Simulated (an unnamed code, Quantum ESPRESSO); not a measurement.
# Band edges of 2H-WSeTe, 1 layer under strain, part 2 of 2

Wanted: deformation of the bands of 2H-WSeTe, 1 layer, driven from Python.

Quantum ESPRESSO 7.5; plane-wave DFT, PBE, GBRV ultrasoft pseudopotentials; geometry by the unnamed code with PAW datasets.

So far: Set-up; Relaxation with the unnamed code.

### 3. The script

Under ESM bc1 levels count from the vacuum, or from the mean of the two vacuum levels where the sheet has a dipole, so band edges at unlike strains can be compared.

Level of this step: plane-wave DFT, PBE, GBRV ultrasoft pseudopotentials (Quantum ESPRESSO 7.5).

run.py

```python
import json
import numpy as np
from ase import Atoms
from ase.calculators.espresso import Espresso, EspressoProfile

profile = EspressoProfile(command='mpirun -n 2 pw.x -nk 2', pseudo_dir='../pseudo')
pseudopotentials = {'Se': 'se_pbe_v1.uspp.F.UPF', 'Te': 'te_pbe_v1.uspp.F.UPF', 'W': 'w_pbe_v1.2.uspp.F.UPF'}
system = {'ecutwfc': 40, 'ecutrho': 200, 'occupations': 'smearing', 'smearing': 'fd', 'degauss': 0.002}


def calculator(name, kpts, **extra):
    data = dict(control=dict(tprnfor=True, verbosity='high', disk_io='none'),
                system=system | extra,
                electrons=dict(conv_thr=1e-09, mixing_beta=0.4, mixing_mode='plain',
                               electron_maxstep=100))
    return Espresso(profile=profile, directory=name, pseudopotentials=pseudopotentials, kpts=kpts, input_data=data)


def centre(atoms):
    z = atoms.positions[:, 2]
    atoms.positions[:, 2] -= (z.max() + z.min()) / 2  # ESM wants the slab about z = 0
    return atoms

sheet = Atoms(
    ['Te', 'W', 'Se'],
    scaled_positions=[
        [0.3333333333, 0.6666666667, 0.4073733447],
        [0.0000000000, 0.0000000000, 0.5066837491],
        [0.3333333333, 0.6666666667, 0.5927921433]],
    cell=[
        [3.437015159627, 0.000000000000, 0.000000000000],
        [-1.718507579814, 2.976542441429, 0.000000000000],
        [0.000000000000, 0.000000000000, 18.857546756100]],
    pbc=True)

rows = []
for strain in [-0.03, -0.015, 0.0, 0.015, 0.03]:
    atoms = sheet.copy()
    atoms.set_cell(sheet.cell.array * [[1 + strain], [1 + strain], [1]], scale_atoms=True)
    atoms = centre(atoms)
    atoms.calc = calculator(f's{strain:+.3f}', (12, 12, 1), assume_isolated='esm', esm_bc='bc1', nbnd=17)
    energy = atoms.get_potential_energy()
    levels = np.array([atoms.calc.get_eigenvalues(kpt=i) for i in range(len(atoms.calc.get_ibz_k_points()))])
    top, bottom = levels[:, 12].max(), levels[:, 13].min()
    direct = (levels[:, 13] - levels[:, 12]).min()
    rows.append([strain, energy, top, bottom, direct])
    print(f'strain {strain:+.3f}: E = {energy:.5f} eV, valence top {top:.3f}, conduction bottom {bottom:.3f}, '
          f'gap {bottom - top:.3f}, least direct gap {direct:.3f} eV')

x, energy, top, bottom, direct = np.array(rows).T
area = np.linalg.norm(np.cross(*sheet.cell[:2]))
stiffness = np.polyfit(x, energy, 2)[0] / area * 16.0218  # C11 + C12, heights clamped
print(f'valence and conduction edges move by {np.polyfit(x, top, 1)[0]:.2f} and {np.polyfit(x, bottom, 1)[0]:.2f} eV per unit biaxial strain')
print(f'C11 + C12 with clamped heights: {stiffness:.1f} N/m')
json.dump(dict(rows=rows, stiffness=stiffness), open('result.json', 'w'))
```

On the command line:

```bash
OMP_NUM_THREADS=1 python run.py
```

Output:

```text
strain -0.030: E = -3119.60841 eV, valence top -4.881, conduction bottom -3.384, gap 1.498, least direct gap 1.669 eV
strain -0.015: E = -3119.69624 eV, valence top -4.894, conduction bottom -3.408, gap 1.485, least direct gap 1.501 eV
strain +0.000: E = -3119.72967 eV, valence top -4.912, conduction bottom -3.561, gap 1.351, least direct gap 1.351 eV
strain +0.015: E = -3119.71449 eV, valence top -4.935, conduction bottom -3.717, gap 1.218, least direct gap 1.218 eV
strain +0.030: E = -3119.65644 eV, valence top -4.963, conduction bottom -3.862, gap 1.101, least direct gap 1.101 eV
valence and conduction edges move by -1.37 and -8.44 eV per unit biaxial strain
C11 + C12 with clamped heights: 169.2 N/m
```

The input that ASE wrote for the first run, and its log:

```
&CONTROL
   verbosity        = 'high'
   tprnfor          = .true.
   disk_io          = 'none'
   pseudo_dir       = '../pseudo'
/
&SYSTEM
   nbnd             = 17
   ecutwfc          = 40
   ecutrho          = 200
   occupations      = 'smearing'
   degauss          = 0.002
   smearing         = 'fd'
   assume_isolated  = 'esm'
   esm_bc           = 'bc1'
   ntyp             = 3
   nat              = 3
   ibrav            = 0
/
&ELECTRONS
   electron_maxstep = 100
   conv_thr         = 1e-09
   mixing_mode      = 'plain'
   mixing_beta      = 0.4
/
&IONS
/
&CELL
/
&FCP
/
&RISM
/
ATOMIC_SPECIES
Te 127.6 te_pbe_v1.uspp.F.UPF
W 183.84 w_pbe_v1.2.uspp.F.UPF
Se 78.971 se_pbe_v1.uspp.F.UPF

K_POINTS automatic
12 12 1  0 0 0

CELL_PARAMETERS angstrom
3.33390470483819 0.00000000000000 0.00000000000000
-1.66695235241958 2.88724616818613 0.00000000000000
0.00000000000000 0.00000000000000 18.85754675610000

ATOMIC_POSITIONS angstrom
Te -0.0000000002 1.9248307789 -1.7482718320  
W 0.0000000000 0.0000000000 0.1244787623  
Se -0.0000000002 1.9248307789 1.7482718320
```

```text
Program PWSCF v.7.5 starts
[citation notice left out]

     Parallel version (MPI & OpenMP), running on       2 processor cores
     Number of MPI processes:                 2
     Threads/MPI process:                     1

     MPI processes distributed on     1 nodes
[... 1 line left out ...]

Warning: card &CELL ignored
Warning: card &FCP ignored
Warning: card &RISM ignored

     Current dimensions of program PWSCF are:
     Max number of different atomic species (ntypx) = 10
     Max number of k-points (npk) =  40000
     Max angular momentum in pseudopotentials (lmaxx) =  4
     Message from routine setup:
     using ibrav=0 with symmetry is DISCOURAGED, use correct ibrav instead

     K-points division:     npool     =       2
     Subspace diagonalization in iterative solution of the eigenvalue problem:
     a serial algorithm will be used

     G-vector sticks info
     --------------------
     sticks:   dense  smooth     PW     G-vecs:    dense   smooth      PW
     Sum         547     433    127                58379    41927    6913

     Using Slab Decomposition

     bravais-lattice index     =            0
     lattice parameter (alat)  =       6.3002  a.u.
     unit-cell volume          =    1224.9512 (a.u.)^3
     number of atoms/cell      =            3
     number of atomic types    =            3
     number of electrons       =        26.00
     number of Kohn-Sham states=           17
     kinetic-energy cutoff     =      40.0000  Ry
     charge density cutoff     =     200.0000  Ry
     scf convergence threshold =      1.0E-09
     mixing beta               =       0.4000
     number of iterations used =            8  plain     mixing
     Exchange-correlation= SLA  PW   PBE  PBE
                           (   1   4   3   4   0   0   0)

     Effective Screening Medium Method
     =================================
     Boundary Conditions: Vacuum-Slab-Vacuum
     total charge in unit cell        =   0.0000
     grid points for fit at edges     =        4

[... 10 lines left out ...]
     PseudoPot. # 1 for Te read from file:
     ../pseudo/te_pbe_v1.uspp.F.UPF
     Pseudo is Ultrasoft + core correction, Zval =  6.0
     Generated by new atomic code, or converted to UPF format
     Using radial grid of  891 points,  5 beta functions with:
                l(1) =   0
                l(2) =   0
                l(3) =   1
                l(4) =   1
                l(5) =   2
     Q(r) pseudized with  6 coefficients,  rinner =    1.800   1.800   1.800
                                                       1.800   1.800

     PseudoPot. # 2 for W  read from file:
     ../pseudo/w_pbe_v1.2.uspp.F.UPF
     Pseudo is Ultrasoft + core correction, Zval = 14.0
     Generated by new atomic code, or converted to UPF format
     Using radial grid of  923 points,  8 beta functions with:
                l(1) =   0
                l(2) =   0
                l(3) =   0
[... 479 lines left out ...]

          k = 0.0000 0.0000 0.0000 (  5243 PWs)   bands (ev):

   -78.7198 -43.0112 -42.8525 -42.8525 -19.2329 -17.7813 -11.0335  -7.3790
    -7.0247  -7.0247  -5.5892  -5.5892  -5.2543  -1.7397  -1.7396  -0.8626
    -0.8626

     occupation numbers
     1.0000   1.0000   1.0000   1.0000   1.0000   1.0000   1.0000   1.0000
     1.0000   1.0000   1.0000   1.0000   1.0000   0.0000   0.0000   0.0000
     0.0000

[... 144 lines left out ...]

     the Fermi energy is    -4.1559 ev

!    total energy              =    -229.28700923 Ry
     estimated scf accuracy    <          3.5E-10 Ry
     smearing contrib. (-TS)   =      -0.00000000 Ry
     internal energy E=F+TS    =    -229.28700923 Ry

     The total energy is F=E-TS. E is the sum of the following terms:
     one-electron contribution =     666.37560831 Ry
     hartree contribution      =    -337.55828379 Ry
     xc contribution           =     -85.57902104 Ry
     ewald contribution        =    -472.52531271 Ry

     convergence has been achieved in  20 iterations

     negative rho (up, down):  6.884E-02 0.000E+00

     Forces acting on atoms (cartesian axes, Ry/au):

     atom    1 type  1   force =     0.00000000    0.00000000   -0.03466648
     atom    2 type  2   force =     0.00000000    0.00000000    0.00757508
     atom    3 type  3   force =     0.00000000    0.00000000    0.02710864
     The non-local contrib.  to forces
     atom    1 type  1   force =     0.00000000   -0.00000000   -0.02931184
     atom    2 type  2   force =     0.00000000   -0.00000000   -0.06804074
     atom    3 type  3   force =     0.00000000    0.00000000   -0.32981976
     The ionic contribution  to forces
     atom    1 type  1   force =     0.00000000   -0.00000000  -42.47245833
     atom    2 type  2   force =    -0.00000000    0.00000000    0.93891400
     atom    3 type  3   force =     0.00000000   -0.00000000   41.53354433
     The local contribution  to forces
     atom    1 type  1   force =     0.00000000   -0.00000000   42.48667847
     atom    2 type  2   force =    -0.00000000    0.00000000   -0.86040657
     atom    3 type  3   force =     0.00000000   -0.00000000  -41.21163007
     The core correction contribution to forces
     atom    1 type  1   force =    -0.00000000    0.00000000   -0.01957003
     atom    2 type  2   force =     0.00000000   -0.00000000   -0.00278044
     atom    3 type  3   force =    -0.00000000    0.00000000    0.03502054
     The Hubbard contrib.    to forces
     atom    1 type  1   force =     0.00000000    0.00000000    0.00000000
     atom    2 type  2   force =     0.00000000    0.00000000    0.00000000
     atom    3 type  3   force =     0.00000000    0.00000000    0.00000000
     The SCF correction term to forces
     atom    1 type  1   force =    -0.00000000   -0.00000000   -0.00000474
     atom    2 type  2   force =     0.00000000    0.00000000   -0.00011117
     atom    3 type  3   force =    -0.00000000   -0.00000000   -0.00000640

     Total force =     0.044655     Total SCF correction =     0.000111
     Message from routine punch:
     Nothing written, as per user request (disk_io='none')

[... 1 line left out ...]

[... 1 line left out ...]

[... 1 line left out ...]

[... 3 lines left out ...]

[... 1 line left out ...]

[... 2 lines left out ...]

[... 1 line left out ...]

[... 1 line left out ...]

=------------------------------------------------------------------------------=
   JOB DONE.
=------------------------------------------------------------------------------=
```

Read from the output:

| Property | Result |
| --- | --- |
| biaxial stiffness | 169.2 N/m |

The band edge from the vacuum level by biaxial strain:

```
biaxial strain (%)  valence top (eV)  conduction bottom (eV)
             -3.00             -4.88                   -3.38
             -1.50             -4.89                   -3.41
              0.00             -4.91                   -3.56
              1.50             -4.94                   -3.72
              3.00             -4.96                   -3.86
```

Table of gap by biaxial strain:

```
biaxial strain (%)  on the mesh (eV)  least direct (eV)
             -3.00              1.50               1.67
             -1.50              1.49               1.50
              0.00              1.35               1.35
              1.50              1.22               1.22
              3.00              1.10               1.10
```

The energy over the lowest by biaxial strain:

```
biaxial strain (%)  energy over the lowest (meV)
             -3.00                           121
             -1.50                          33.4
              0.00                             0
              1.50                          15.2
              3.00                          73.2
```

### 4. The script: vdW-DF-cx, GBRV ultrasoft

Level of this step: plane-wave DFT, vdW-DF-cx, GBRV ultrasoft pseudopotentials made under PBE (Quantum ESPRESSO 7.5). input_dft overrides the functional of the files.

run.py, as its differences from the input of step 3:

```diff
@@ -7,3 +7,3 @@
 pseudopotentials = {'Se': 'se_pbe_v1.uspp.F.UPF', 'Te': 'te_pbe_v1.uspp.F.UPF', 'W': 'w_pbe_v1.2.uspp.F.UPF'}
-system = {'ecutwfc': 40, 'ecutrho': 200, 'occupations': 'smearing', 'smearing': 'fd', 'degauss': 0.002}
+system = {'ecutwfc': 40, 'ecutrho': 200, 'input_dft': 'vdw-df-cx', 'occupations': 'smearing', 'smearing': 'fd', 'degauss': 0.002}
```

On the command line:

```bash
OMP_NUM_THREADS=1 python run.py
```

Output:

```text
strain -0.030: E = -3114.32968 eV, valence top -5.049, conduction bottom -3.545, gap 1.505, least direct gap 1.663 eV
strain -0.015: E = -3114.37337 eV, valence top -5.061, conduction bottom -3.568, gap 1.493, least direct gap 1.496 eV
strain +0.000: E = -3114.36407 eV, valence top -5.077, conduction bottom -3.730, gap 1.347, least direct gap 1.347 eV
strain +0.015: E = -3114.30746 eV, valence top -5.099, conduction bottom -3.885, gap 1.215, least direct gap 1.215 eV
strain +0.030: E = -3114.20997 eV, valence top -5.126, conduction bottom -4.027, gap 1.099, least direct gap 1.099 eV
valence and conduction edges move by -1.27 and -8.54 eV per unit biaxial strain
C11 + C12 with clamped heights: 163.9 N/m
```

Read from the output:

* biaxial stiffness: 163.9 N/m

The band edge from the vacuum level by biaxial strain:

```
biaxial strain (%)  valence top (eV)  conduction bottom (eV)
             -3.00             -5.05                   -3.54
             -1.50             -5.06                   -3.57
              0.00             -5.08                   -3.73
              1.50             -5.10                   -3.88
              3.00             -5.13                   -4.03
```

The gap by biaxial strain:

```
biaxial strain (%)  on the mesh (eV)  least direct (eV)
             -3.00              1.50               1.66
             -1.50              1.49               1.50
              0.00              1.35               1.35
              1.50              1.21               1.21
              3.00              1.10               1.10
```

Table of energy over the lowest by biaxial strain:

```
biaxial strain (%)  energy over the lowest (meV)
             -3.00                          43.7
             -1.50                             0
              0.00                          9.31
              1.50                          65.9
              3.00                           163
```

### 5. Worked from the printed numbers

Under equal strain ε in the plane, E = A (C11 + C12) ε². From the points at ±1.5 %: d²E/dε² = (33.43 + 15.18 − 2 × 0.00) meV / 0.015² = 216 eV, and 216/(2 × 10.230 Å²) × 16.02 = 169 N/m.

### 6. Outcome

```json
{
 "C11 + C12, heights clamped, PBE, GBRV ultrasoft": "169 N/m",
 "gap on the mesh at zero strain, PBE, GBRV ultrasoft": "1.35 eV",
 "valence top below the mean of the two vacuum levels at zero strain, PBE, GBRV ultrasoft": "4.91 eV",
 "shift of the valence top per unit biaxial strain, PBE, GBRV ultrasoft": "-1.4 eV",
 "C11 + C12, heights clamped, vdW-DF-cx, GBRV ultrasoft (made under PBE)": "164 N/m",
 "gap on the mesh at zero strain, vdW-DF-cx, GBRV ultrasoft (made under PBE)": "1.35 eV",
 "valence top below the mean of the two vacuum levels at zero strain, vdW-DF-cx, GBRV ultrasoft (made under PBE)": "5.08 eV",
 "shift of the valence top per unit biaxial strain, vdW-DF-cx, GBRV ultrasoft (made under PBE)": "-1.3 eV"
}
```

The sheet's biaxial stiffness comes to 169 N/m and its gap at zero strain to 1.35 eV (PBE, GBRV ultrasoft). From −3 % to +3 % the gap on the mesh goes from 1.50 to 1.10 eV; it is direct at some strains and indirect at others. The conduction bottom bends along the series, so the script's straight-line slope describes it poorly. Heights are clamped under strain, which makes a sheet with several atomic planes too stiff. Zero strain is the PBE cell; under vdW-DF-cx the energy is lowest near -1.0 %, so its stiffness is taken away from its own minimum. Semilocal gaps are too small. The sheet carries a dipole, so the two faces have unlike vacuum levels and the zero lies between them. Spin-orbit coupling is left out; depending on the atoms that carry the levels of interest, it can split and shift them by tenths of an eV to an eV or more.

[Logs are printed without paths, hosts, clocks, repeated set-up lines and the standing remarks that a program may print on its own settings, such as how far it seeks lower states.]

[Hosts, paths, dates, database ids (printed as entryN), source tags and the programs' standing remarks are cut or masked in the printed files.]

[Maps of the electrostatic potential energy from the unnamed code leave out the sawtooth potential of an applied field or a dipole correction, so their vacuum need not be flat; planar profiles and work functions include it.]
